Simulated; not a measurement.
## SrMg2SbAs: complex band structure

Wanted: the relaxed cell of SrMg2SbAs, its band edges and its decay constants. It is built by putting Sb for part of the As in the SrMg2As2 structure of space group P-3m1, with the volume rescaled by atomic radii. The parent structure comes from the Materials Project.

Method: PBE DFT, plane waves, PAW files, in the first sound run; inputs show where later runs differ.

The structure was built from a prototype and need not be the compound's stable phase.

**1. Set-up**

The structure is trigonal, space group P3m1 (No. 156). Conventional cell: a = 4.485 Å, b = 4.485 Å, c = 7.530 Å, α = 90.00°, β = 90.00°, γ = 120.00°. Sr has 3 As at 3.26 Å and 3 Sb at 3.26 Å nearest. Nearest to Mg lie 3 Sb at 2.71 Å and 1 As at 2.76 Å. Nearest to Mg lie 3 As at 2.71 Å and 1 Sb at 2.76 Å. Nearest to Sb lie 4 Mg at 2.71 to 2.76 Å and 3 Sr at 3.26 Å. As has 4 Mg at 2.71 to 2.76 Å and 3 Sr at 3.26 Å nearest. It derives from SrMg2As2. Sb for part of the As in the SrMg2As2 structure of space group P-3m1. Farther neighbours are not listed.

Coordinates:

```cif
data_structure
_symmetry_space_group_name_H-M 'P3m1'
_symmetry_Int_Tables_number 156
_cell_length_a 4.4853
_cell_length_b 4.4853
_cell_length_c 7.5304
_cell_angle_alpha 90.000
_cell_angle_beta 90.000
_cell_angle_gamma 120.000
_cell_volume 131.20
loop_
_atom_site_label
_atom_site_type_symbol
_atom_site_symmetry_multiplicity
_atom_site_Wyckoff_symbol
_atom_site_fract_x
_atom_site_fract_y
_atom_site_fract_z
_atom_site_occupancy
Sr1 Sr 1 a 0.00000 0.00000 0.00000 1
Mg1 Mg 1 c 0.66667 0.33333 0.37094 1
Mg2 Mg 1 b 0.33333 0.66667 0.62906 1
Sb1 Sb 1 b 0.33333 0.66667 0.26263 1
As1 As 1 c 0.66667 0.33333 0.73737 1
```

**2. Relaxing the new crystal**

The substituted atoms don't fit the parent's cell, so cell and atoms relax together. A small smearing keeps the run stable in case the gap closes on the way.

input.yaml

```yaml
crystal:
  lattice:
    - [4.4852726228, 0.0, 0.0]
    - [-2.2426363114, 3.8843600343, 0.0]
    - [0.0, 0.0, 7.5303682167]
  atoms:
    - { symbol: Sr, position: [0.0, 0.0, 0.0] }
    - { symbol: Mg, position: [0.6666666667, 0.3333333333, 0.37093538] }
    - { symbol: Mg, position: [0.3333333333, 0.6666666667, 0.62906462] }
    - { symbol: Sb, position: [0.3333333333, 0.6666666667, 0.26262806] }
    - { symbol: As, position: [0.6666666667, 0.3333333333, 0.73737194] }
kpoints:
  mp_grid: { grid: [6, 6, 4] }
scf:
  occupations: { method: gaussian, width: 0.03 }
hamiltonian:
  xc: pbe
output:
  forces: true
  stress: true
relax:
  f_tol: 0.02
  max_steps: 60
  cell: {}
```

Started as:

```sh
> dft run input.yaml --threads 2 --pin off --max-ram 4096MiB --backend cpu --events-out ev --progress --plain --runs-dir out
```

Numbers of over 12 decimals in the logs are rounded to 6 here.

The log of the run:

```text
Engine: dft, aarch64-unknown-linux-gnu
Pseudopotentials: kind: paw
Pseudopotential: Sr, paw, valence charge 10, recommended cutoff 420 eV (normal), Sr.paw
Pseudopotential: Mg, paw, valence charge 10, recommended cutoff 420 eV (normal), Mg.paw
Pseudopotential: Sb, paw, valence charge 15, recommended cutoff 420 eV (normal), Sb.paw
Pseudopotential: As, paw, valence charge 15, recommended cutoff 420 eV (normal), As.paw
Functional definition: PBE
  parameter kappa = 0.804
  parameter beta = 0.066725
  exchange = pbe_x(kappa = kappa, mu = beta*pi^2/3)
  correlation = pbe_c(beta = beta)
Crystal: 5 atoms, lattice volume = 131.197 Å³
Basis set: ecut = 420 eV, 2575 PW (Γ), exchange–correlation on 60×60×108 points (8 copies of the dense FFT grid, shifted against one another)
Bands: 36, of which v1, the nominal top of the filled ones, is band 30 counted from 1 (29 counted from 0)
Symmetry: 6 space group operations
Space group: P3m1 (ITA 156), of the structure as read, at distance tolerance 5.1e-5 Å
k-points: 24 of 144 (time reversal used)
Non-local potential: Sr, projectors of the file, l = 0: 3, l = 1: 2, l = 2: 2
Non-local potential: Mg, projectors of the file, l = 0: 3, l = 1: 2, l = 2: 1
Non-local potential: Sb, projectors of the file, l = 0: 2, l = 1: 2, l = 2: 2, l = 3: 2
Non-local potential: As, projectors of the file, l = 0: 2, l = 1: 2, l = 2: 3, l = 3: 1
PAW form: soft (Blöchl's): semilocal exchange-correlation on the pseudo side does not see the compensation charge
PAW one-centre angular grid: Sr, 110 points (default); XC on 64 Gauss nodes
PAW one-centre angular grid: Mg, 110 points (default); XC on 64 Gauss nodes
PAW one-centre angular grid: Sb, 590 points (default); XC on 64 Gauss nodes
PAW one-centre angular grid: As, 590 points (default); XC on 64 Gauss nodes
Initial density: superposition of atomic densities (neutral atoms: chi_scale 0, normalization atom), corrected by the library's trained network
Initial wavefunctions: pseudopotential atomic-orbital guess
Functional: x = pbe(κ = 0.804, μ = 0.219515), c = pbe(β = 0.066725)
SCF iter   1: F=—  HF=-18736.477298 eV  |F-HF|=—  |Δ(HF+E_count)|=         —  Δρ=1.71e-3  dr2=9.99e-3  ethr=1.77e-3  ⟨swp⟩=9.9  Hψ=4234  notcnv=0
preconditioner: auto → Resta (q_TF=auto, 2.395 Å⁻¹)  ε∞=4.2  [insulator: Δε(μ)=1.060 eV  Ē_g=7.261 eV  σ=0.030 eV  W_gap=1.00  n_scr=34 (ndim 8)  ℏωp=13.0 eV  f_vac=0.019  D(μ)=0.00/eV (n_scr^D=0)  ε∞_Penn≈4.2]
SCF iter   2: F=—  HF=-18736.475541 eV  |F-HF|=—  |Δ(HF+E_count)|=   1.76e-3  Δρ=1.02e-3  dr2=3.35e-3  ethr=1.66e-5  ⟨swp⟩=2.1  Hψ=1668  notcnv=0  defer=27
SCF iter   3: F=—  HF=-18736.475146 eV  |F-HF|=—  |Δ(HF+E_count)|=   3.95e-4  Δρ=3.70e-4  dr2=5.31e-4  ethr=5.58e-6  ⟨swp⟩=2.0  Hψ=1077  notcnv=0  defer=27
SCF iter   4: F=—  HF=-18736.475158 eV  |F-HF|=—  |Δ(HF+E_count)|=   1.26e-5  Δρ=1.74e-4  dr2=8.97e-5  ethr=8.85e-7  ⟨swp⟩=2.2  Hψ=1155  notcnv=0  defer=27
SCF iter   5: F=—  HF=-18736.475132 eV  |F-HF|=—  |Δ(HF+E_count)|=   2.60e-5  Δρ=4.82e-5  dr2=5.02e-6  ethr=1.49e-7  ⟨swp⟩=2.0  Hψ=1344  notcnv=0  defer=27
SCF iter   6: F=—  HF=-18736.475132 eV  |F-HF|=—  |Δ(HF+E_count)|=   6.25e-8  Δρ=2.44e-5  dr2=1.51e-6  ethr=8.36e-9  ⟨swp⟩=2.0  Hψ=1336  notcnv=0  defer=27
SCF iter   7: F=—  HF=-18736.475132 eV  |F-HF|=—  |Δ(HF+E_count)|=   1.98e-7  Δρ=8.15e-6  dr2=1.40e-7  ethr=2.51e-9  ⟨swp⟩=2.0  Hψ=1337  notcnv=0  defer=27
SCF iter   8: F=-18736.475132 eV  HF=-18736.475132 eV  |F-HF|=1.61e-8  |Δ(HF+E_count)|=   7.21e-8  Δρ=2.85e-6  dr2=2.18e-8  ethr=1.67e-10  ⟨swp⟩=5.0  Hψ=3215  notcnv=0
SCF 1 converged in 8 iterations: F = -18736.475132 eV  dr2 = 2.18e-8
  greatest PAW one-centre occupation: 1.000 electrons in one spin orbital (limit 2), on the Mg atom at site 1 (counted from 0), in its partial waves of l = 0
relax step   1: F+E_penalty+E_count = -18736.47513250 eV  Δ(F+E_penalty+E_count) = +0.000e0 eV  max|allowed force component| = 7.592e-1 eV/Å  Δτ_max = 0.0000 Å  P = +3.864 GPa  Ω = 131.197 Å³  (8 SCF iters, dr2 threshold 1.00e-7 eV, accepted)
Crystal: 5 atoms, lattice volume = 144.548 Å³
Basis set: ecut = 420 eV, 2815 PW (Γ), exchange–correlation on 60×60×108 points (8 copies of the dense FFT grid, shifted against one another)
Initial density: handed on by an earlier stage of this run
Initial wavefunctions: those handed on with the density
iter 1 solved again at ethr=1.77e-4 eV; its pass at ethr=3.10e-3 eV (dr2=1.06e-1 eV) is discarded
SCF iter   1: F=—  HF=-18736.602307 eV  |F-HF|=—  |Δ(HF+E_count)|=         —  Δρ=8.45e-3  dr2=1.03e-1  ethr=1.77e-4  ⟨swp⟩=1.9  Hψ=5455  notcnv=0
preconditioner: auto → Resta (q_TF=auto, 2.356 Å⁻¹)  ε∞=4.2  [insulator: Δε(μ)=0.455 eV  Ē_g=6.922 eV  σ=0.030 eV  W_gap=1.00  n_scr=34 (ndim 8)  ℏωp=12.4 eV  f_vac=0.034  D(μ)=0.00/eV (n_scr^D=0)  ε∞_Penn≈4.2]
SCF iter   2: F=—  HF=-18736.587467 eV  |F-HF|=—  |Δ(HF+E_count)|=   1.48e-2  Δρ=4.64e-3  dr2=2.81e-2  ethr=1.71e-4  ⟨swp⟩=3.1  Hψ=1196  notcnv=0
SCF iter   3: F=—  HF=-18736.587862 eV  |F-HF|=—  |Δ(HF+E_count)|=   3.95e-4  Δρ=9.11e-4  dr2=1.94e-3  ethr=4.68e-5  ⟨swp⟩=2.8  Hψ=1724  notcnv=0
SCF iter   4: F=—  HF=-18736.588453 eV  |F-HF|=—  |Δ(HF+E_count)|=   5.90e-4  Δρ=3.35e-4  dr2=3.92e-4  ethr=3.24e-6  ⟨swp⟩=2.0  Hψ=1368  notcnv=0
SCF iter   5: F=—  HF=-18736.588466 eV  |F-HF|=—  |Δ(HF+E_count)|=   1.33e-5  Δρ=1.55e-4  dr2=6.80e-5  ethr=6.54e-7  ⟨swp⟩=2.0  Hψ=1369  notcnv=0
SCF iter   6: F=—  HF=-18736.588513 eV  |F-HF|=—  |Δ(HF+E_count)|=   4.76e-5  Δρ=5.70e-5  dr2=8.23e-6  ethr=1.13e-7  ⟨swp⟩=2.0  Hψ=1377  notcnv=0
SCF iter   7: F=—  HF=-18736.588526 eV  |F-HF|=—  |Δ(HF+E_count)|=   1.20e-5  Δρ=1.62e-5  dr2=6.60e-7  ethr=1.37e-8  ⟨swp⟩=2.0  Hψ=1401  notcnv=0
SCF iter   8: F=-18736.588527 eV  HF=-18736.588527 eV  |F-HF|=3.15e-8  |Δ(HF+E_count)|=   1.38e-6  Δρ=4.78e-6  dr2=4.75e-8  ethr=8.33e-10  ⟨swp⟩=5.0  Hψ=3384  notcnv=0
SCF 2 converged in 8 iterations: F = -18736.588527 eV  dr2 = 4.75e-8
relax step   2: F+E_penalty+E_count = -18736.58852696 eV  Δ(F+E_penalty+E_count) = -1.134e-1 eV  max|allowed force component| = 5.864e-1 eV/Å  Δτ_max = 0.1873 Å  P = -1.370 GPa  Ω = 144.548 Å³  energy of the carried Pulay correction = -1.007e-3 eV  (8 SCF iters, dr2 threshold 5.00e-7 eV, accepted)
Crystal: 5 atoms, lattice volume = 140.650 Å³
Basis set: ecut = 420 eV, 2779 PW (Γ), exchange–correlation on 60×60×108 points (8 copies of the dense FFT grid, shifted against one another)
iter 1 solved again at ethr=2.02e-5 eV; its pass at ethr=3.10e-3 eV (dr2=1.21e-2 eV) is discarded
SCF iter   1: F=—  HF=-18736.679872 eV  |F-HF|=—  |Δ(HF+E_count)|=         —  Δρ=3.42e-3  dr2=1.31e-2  ethr=2.02e-5  ⟨swp⟩=3.0  Hψ=5245  notcnv=0
preconditioner: auto → Resta (q_TF=auto, 2.367 Å⁻¹)  ε∞=4.2  [insulator: Δε(μ)=0.849 eV  Ē_g=7.004 eV  σ=0.030 eV  W_gap=1.00  n_scr=34 (ndim 8)  ℏωp=12.5 eV  f_vac=0.020  D(μ)=0.00/eV (n_scr^D=0)  ε∞_Penn≈4.2]
SCF iter   2: F=—  HF=-18736.677691 eV  |F-HF|=—  |Δ(HF+E_count)|=   2.18e-3  Δρ=1.86e-3  dr2=3.90e-3  ethr=2.02e-5  ⟨swp⟩=2.2  Hψ=1267  notcnv=0
SCF iter   3: F=—  HF=-18736.677512 eV  |F-HF|=—  |Δ(HF+E_count)|=   1.80e-4  Δρ=2.75e-4  dr2=1.60e-4  ethr=6.50e-6  ⟨swp⟩=2.0  Hψ=1663  notcnv=0
SCF iter   4: F=—  HF=-18736.677494 eV  |F-HF|=—  |Δ(HF+E_count)|=   1.79e-5  Δρ=1.07e-4  dr2=3.70e-5  ethr=2.67e-7  ⟨swp⟩=2.0  Hψ=1368  notcnv=0
SCF iter   5: F=—  HF=-18736.677488 eV  |F-HF|=—  |Δ(HF+E_count)|=   5.58e-6  Δρ=4.60e-5  dr2=5.21e-6  ethr=6.17e-8  ⟨swp⟩=2.0  Hψ=1368  notcnv=0
SCF iter   6: F=-18736.677492 eV  HF=-18736.677492 eV  |F-HF|=4.23e-7  |Δ(HF+E_count)|=   3.67e-6  Δρ=1.46e-5  dr2=4.82e-7  ethr=8.33e-10  ⟨swp⟩=4.3  Hψ=4261  notcnv=0
SCF 3 converged in 6 iterations: F = -18736.677492 eV  dr2 = 4.82e-7
relax step   3: F+E_penalty+E_count = -18736.67749231 eV  Δ(F+E_penalty+E_count) = -8.897e-2 eV  max|allowed force component| = 1.632e-1 eV/Å  Δτ_max = 0.0811 Å  P = -0.159 GPa  Ω = 140.650 Å³  energy of the carried Pulay correction = -7.230e-4 eV  (6 SCF iters, dr2 threshold 5.00e-7 eV, accepted)
[...]
relax step   4: F+E_penalty+E_count = -18736.68133877 eV  Δ(F+E_penalty+E_count) = -3.846e-3 eV  max|allowed force component| = 1.095e-2 eV/Å  Δτ_max = 0.0337 Å  P = +0.126 GPa  Ω = 139.944 Å³  energy of the carried Pulay correction = -6.708e-4 eV  (6 SCF iters, dr2 threshold 5.00e-7 eV, accepted)
[...]
relax step   5: F+E_penalty+E_count = -18736.68149297 eV  Δ(F+E_penalty+E_count) = -1.542e-4 eV  max|allowed force component| = 4.827e-3 eV/Å  Δτ_max = 0.0023 Å  P = +0.015 GPa  Ω = 140.282 Å³  energy of the carried Pulay correction = -6.958e-4 eV  (5 SCF iters, dr2 threshold 5.16e-8 eV, accepted)
Basis set: ecut = 420 eV, 2767 PW (Γ), exchange–correlation on 64×64×108 points (8 copies of the dense FFT grid, shifted against one another)
Initial wavefunctions: pseudopotential atomic-orbital guess (no wavefunctions were taken with the density)
iter 1 solved again at ethr=2.68e-6 eV; its pass at ethr=3.10e-3 eV (dr2=1.61e-3 eV) is discarded
SCF iter   1: F=—  HF=-18736.682119 eV  |F-HF|=—  |Δ(HF+E_count)|=         —  Δρ=6.29e-5  dr2=3.78e-7  ethr=2.68e-6  ⟨swp⟩=3.0  Hψ=6399  notcnv=0
eigensolver tolerance schedule: the retry pair's looser diagonalisation over-reported the residual by 4261.34 of it (diagonalisation noise at an unbounded share of the residual, at the tolerance the schedule requests for it); recorded, not acted on — ethr = c·dr2/N_el stays at c = 1.0e-1
preconditioner: auto → Resta (q_TF=auto, 2.368 Å⁻¹)  ε∞=4.2  [insulator: Δε(μ)=0.924 eV  Ē_g=7.026 eV  σ=0.030 eV  W_gap=1.00  n_scr=34 (ndim 8)  ℏωp=12.5 eV  f_vac=0.022  D(μ)=0.00/eV (n_scr^D=0)  ε∞_Penn≈4.2]
SCF iter   2: F=—  HF=-18736.682162 eV  |F-HF|=—  |Δ(HF+E_count)|=   4.29e-5  Δρ=3.21e-5  dr2=1.14e-7  ethr=6.30e-10  ⟨swp⟩=3.7  Hψ=2473  notcnv=0
SCF iter   3: F=—  HF=-18736.682178 eV  |F-HF|=—  |Δ(HF+E_count)|=   1.57e-5  Δρ=9.36e-6  dr2=1.27e-8  ethr=1.91e-10  ⟨swp⟩=2.0  Hψ=1056  notcnv=0
SCF iter   4: F=—  HF=-18736.682179 eV  |F-HF|=—  |Δ(HF+E_count)|=   1.28e-6  Δρ=7.38e-7  dr2=8.51e-10  ethr=2.11e-11  ⟨swp⟩=2.0  Hψ=1368  notcnv=0
SCF iter   5: F=—  HF=-18736.682179 eV  |F-HF|=—  |Δ(HF+E_count)|=   1.70e-9  Δρ=2.75e-7  dr2=2.08e-10  ethr=1.42e-12  ⟨swp⟩=2.0  Hψ=1385  notcnv=0
SCF iter   6: F=-18736.682179 eV  HF=-18736.682179 eV  |F-HF|=4.73e-11  |Δ(HF+E_count)|=  2.29e-10  Δρ=1.11e-7  dr2=4.03e-11  ethr=1.00e-12  ⟨swp⟩=3.9  Hψ=3577  notcnv=0
SCF 6 converged in 6 iterations: F = -18736.682179 eV  dr2 = 4.03e-11
relax step   6: F+E_penalty+E_count = -18736.68217922 eV  Δ(F+E_penalty+E_count) = -6.862e-4 eV  max|allowed force component| = 4.819e-3 eV/Å  Δτ_max = 0.0000 Å  P = +0.015 GPa  Ω = 140.282 Å³  stress off target by 1.68e-2 GPa  SCF on the basis re-selected at this cell (its energy is not comparable with the rows above)  (6 SCF iters)
basis re-selected at this cell: Δ(F+E_penalty+E_count) = -6.862e-4 eV, ΔP = +0.000 GPa vs the last step (what re-selecting the basis moved, of the pressure what is left beyond the Pulay correction that the steps carried, after the strain that the cell walked since its last selection, with what the two solves' SCF thresholds leave and, on support functions, any second-order correction that the steps lacked; it is no measure of the basis error at this ecutwfc). The dense FFT grid was sized anew with the basis: this SCF ran on 32×32×54 points, the steps before it on 30×30×54, so part of this shift can come from that change (see relax.cell in the input reference). [rest of the remark cut]
SCF converged after 6 iterations
Free energy (F): -18736.682179 eV
Harris-Foulkes:  -18736.682179 eV  (|F-HF|=4.73e-11)
Internal energy: -18736.682179 eV  (E = F + TS)
E sigma→0 (E₀):  -18736.682179 eV
Fermi energy:    7.392533 eV
--- Per-component energies (eV) ---
  E_band       = -1253.386552
  E_kinetic    = 707.626573
  E_local      = -7887.677087  (includes V_loc(G=0)·N_el)
  E_nonlocal   = 85.614119
  E_hartree    = 3309.096170
  E_xc         = -449.473109
  E_vxc        = -413.223563  (∫ρ·V_xc dr)
  E_paw        = -9692.540388  (= ΣΔE_a)
  E_vpaw       = -363.919128  (= ΣTr[D̂ρ^β])
  E_aug_tail   = 0.000000  (compensation charges beyond the density's cutoff)
  E_ewald      = -4809.328457
  E_smearing   = -0.000000  (= −TS)
  E_closure    = -0.000000  (closes the sum)
  Σ components = -18736.682179   (vs F -18736.682179, Δ=0.00e0)
--- Forces (eV/Å), atoms counted from 1 ---
  atom   1  Sr     0.00000000     0.00000000    -0.00138310
  atom   2  Mg     0.00000000     0.00000000     0.00481903
  atom   3  Mg    -0.00000000    -0.00000000    -0.00256613
  atom   4  Sb     0.00000000    -0.00000000    -0.00063914
  atom   5  As    -0.00000000     0.00000000    -0.00023123
  max |Σ_I F_I| component: 5.74e-7 eV/Å
--- Stress (GPa, compression-positive) ---
        0.016775       0.000000      -0.000000
        0.000000       0.016775      -0.000000
       -0.000000      -0.000000       0.012746
  P = ⅓ Tr σ = 0.0154 GPa (0.154 kbar)
--- Relaxed structure (5 steps of the walk, 5 accepted, 1 SCFs on fresh bases) ---
  F+E_penalty+E_count = -18736.68217922 eV   max|allowed force component| = 4.819e-3 eV/Å   (the final SCF, on the basis selected at the relaxed cell)
  cell:  # Å, volume = 140.2821 Å³
    - [4.597603, 8.314095683117041e-18, 0]
    - [-2.298801, 3.981641, 0]
    - [0, 0, 7.663173]
  atoms:
    - { symbol: Sr, position: [0, 0, -0.013229] }
    - { symbol: Mg, position: [0.666667, 0.333333, 0.383018] }
    - { symbol: Mg, position: [0.333333, 0.666667, 0.636311] }
    - { symbol: Sb, position: [0.333333, 0.666667, 0.255197] }
    - { symbol: As, position: [0.666667, 0.333333, 0.738704] }
```

Elapsed: 28 s, on 2 threads of Arm Neoverse V2, shared host; peak memory 0.43 GiB; 55 s of CPU time.

The steps of the relaxation:

| step | energy less that of the first step (eV) | largest force component (eV/Å) | pressure (GPa) | volume (Å³) |
| --- | --- | --- | --- | --- |
| 1 | 0.0000 | 0.7592 | 3.86 | 131.20 |
| 2 | -0.1134 | 0.5864 | -1.37 | 144.55 |
| 3 | -0.2024 | 0.1632 | -0.16 | 140.65 |
| 4 | -0.2062 | 0.0110 | 0.13 | 139.94 |
| 5 | -0.2064 | 0.0048 | 0.01 | 140.28 |
| 6* | -0.2070 | 0.0048 | 0.02 | 140.28 |

Relaxation steps marked * repeat the geometry before them on a plane-wave basis chosen anew for their cell, so energy and pressure can jump there.

Forces are held to the 6 operations that the run works with; a distortion that breaks them can't arise in this run.

| conventional cell, symmetrised | before | after | change |
| --- | --- | --- | --- |
| a (Å) | 4.485 | 4.598 | +2.5 % |
| b (Å) | 4.485 | 4.598 | +2.5 % |
| c (Å) | 7.530 | 7.663 | +1.8 % |
| volume (Å³/atom) | 26.24 | 28.06 | +6.9 % |

The atoms that moved most (Å, as changes of fractional coordinates times the final cell):

| atom | dx | dy | dz | length |
| --- | --- | --- | --- | --- |
| Sr1 | 0.000 | 0.000 | -0.101 | 0.101 |
| Mg2 | 0.000 | 0.000 | 0.093 | 0.093 |
| Sb4 | 0.000 | 0.000 | -0.057 | 0.057 |
| Mg3 | 0.000 | 0.000 | 0.056 | 0.056 |
| As5 | 0.000 | 0.000 | 0.010 | 0.010 |

The relaxed structure:

```xyz
5
Lattice="4.5976 0.0000 0.0000 -2.2988 3.9816 0.0000 0.0000 0.0000 7.6632" Properties=species:S:1:pos:R:3 pbc="T T T"
Sr    0.0000    0.0000   -0.1014
Mg    2.2988    1.3272    2.9351
Mg    0.0000    2.6544    4.8762
Sb    0.0000    2.6544    1.9556
As    2.2988    1.3272    5.6608
```

This step gave:

- free energy: -18736.6822 eV
- Fermi energy: 7.393 eV
- pressure: 0.01543 GPa

The largest force component on a free atom ends at 0.0048 eV/Å.

**3. Band edges**

The energy window and the wavevectors of the next steps follow from the band edges, so these are searched first, off the mesh as well.

input.yaml

```yaml
crystal:
  lattice:
    - [4.5976026975, 0.0, 0.0]
    - [-2.2988013487, 3.9816407325, 0.0]
    - [0.0, 0.0, 7.6631725846]
  atoms:
    - { symbol: Sr, position: [0.0, 0.0, -0.0132294475] }
    - { symbol: Mg, position: [0.6666666667, 0.3333333333, 0.383017938] }
    - { symbol: Mg, position: [0.3333333333, 0.6666666667, 0.6363109865] }
    - { symbol: Sb, position: [0.3333333333, 0.6666666667, 0.2551969423] }
    - { symbol: As, position: [0.6666666667, 0.3333333333, 0.7387035808] }
kpoints:
  mp_grid: { grid: [6, 6, 4] }
  band_path: { path: [VBM, CBM], npoints: 30 }
scf:
  occupations: { method: fixed }
hamiltonian:
  xc: pbe
output:
  eigenvalues: true
  write_potential: true
  write_density: true
  volumetric_format: npy
```

The log of the run:

```text
[...]
Crystal: 5 atoms, lattice volume = 140.282 Å³
Basis set: ecut = 420 eV, 2767 PW (Γ)
Bands: 36, of which v1, the nominal top of the filled ones, is band 30 counted from 1 (29 counted from 0)
Symmetry: 6 space group operations
[...]
k-points: 24 of 144 (time reversal used)
[...]
SCF iter   1: F=—  HF=-18736.685840 eV  |F-HF|=—  |Δ(HF+E_count)|=         —  Δρ=1.67e-3  dr2=1.11e-2  ethr=1.77e-3  ⟨swp⟩=5.5  Hψ=3239  notcnv=0  defer=79
[...]
SCF iter   8: F=-18736.682199 eV  HF=-18736.682199 eV  |F-HF|=8.24e-9  |Δ(HF+E_count)|=  4.87e-10  Δρ=2.89e-6  dr2=3.20e-8  ethr=1.67e-10  ⟨swp⟩=12.4  Hψ=4301  notcnv=0
SCF 1 converged in 8 iterations: F = -18736.682199 eV  dr2 = 3.20e-8
[...]
NSCF: frozen V_eff on 34 k-points
[...]
SCF converged after 8 iterations
Free energy (F): -18736.682199 eV
[...]
Internal energy: -18736.682199 eV  (E = F + TS)
E sigma→0 (E₀):  -18736.682199 eV
Fermi energy:    6.930395 eV
[...]
--- Band table (eV; the first three rows and the last of 24) ---
  k-point 0: bands = [... 26 lower, 5.7500, 6.7505, 6.9304, 6.9304, 7.8541, 9.1111, 9.5443, 10.0085, ... 2 higher]
  k-point 1: bands = [... 26 lower, 5.8158, 5.8158, 6.7829, 6.7829, 8.3383, 9.3393, 9.8935, 9.8935, ... 2 higher]
  k-point 2: bands = [... 26 lower, 5.9016, 5.9016, 6.6232, 6.6232, 8.4835, 9.4262, 9.7781, 9.7781, ... 2 higher]
  k-point 23: bands = [... 26 lower, 4.2712, 4.6583, 5.5899, 5.7139, 9.1821, 9.1826, 10.3843, 10.9879, ... 2 higher]
```

The job ended after 26 s (2 threads; peak memory 0.41 GiB; 50 s of CPU time).

Reading the cycles: dr2 is the Hartree energy of the density residual (eV), the measure of convergence; HF is the Harris–Foulkes estimate of the energy, which meets the free energy F at convergence.

This step gave:

```yaml
fermi_energy: 6.930 eV
gap_on_the_k_mesh: 0.9237 eV
gap_on_path: 0.9237 eV, by band count; negative where bands overlap
direct_gap_on_path: 0.9237 eV
edge_places_on_path: 0, 0 1/A along the path
```

Levels at VBM (eV): -3.87, -1.18, -1.18, -0.18, 0.00, 0.00, 0.92, 2.18, 2.61, 3.08, 3.08, 3.54.

The searched edges give 0.924 eV, as on the mesh.

[end of part 1 of 2]

[Logs are printed without paths, hosts, clocks, repeated set-up lines and the standing remarks that a program may print on its own settings, such as how far it seeks lower states.]

[Hosts, paths, dates, database ids (printed as entryN), source tags and the programs' standing remarks are cut or masked in the printed files.]
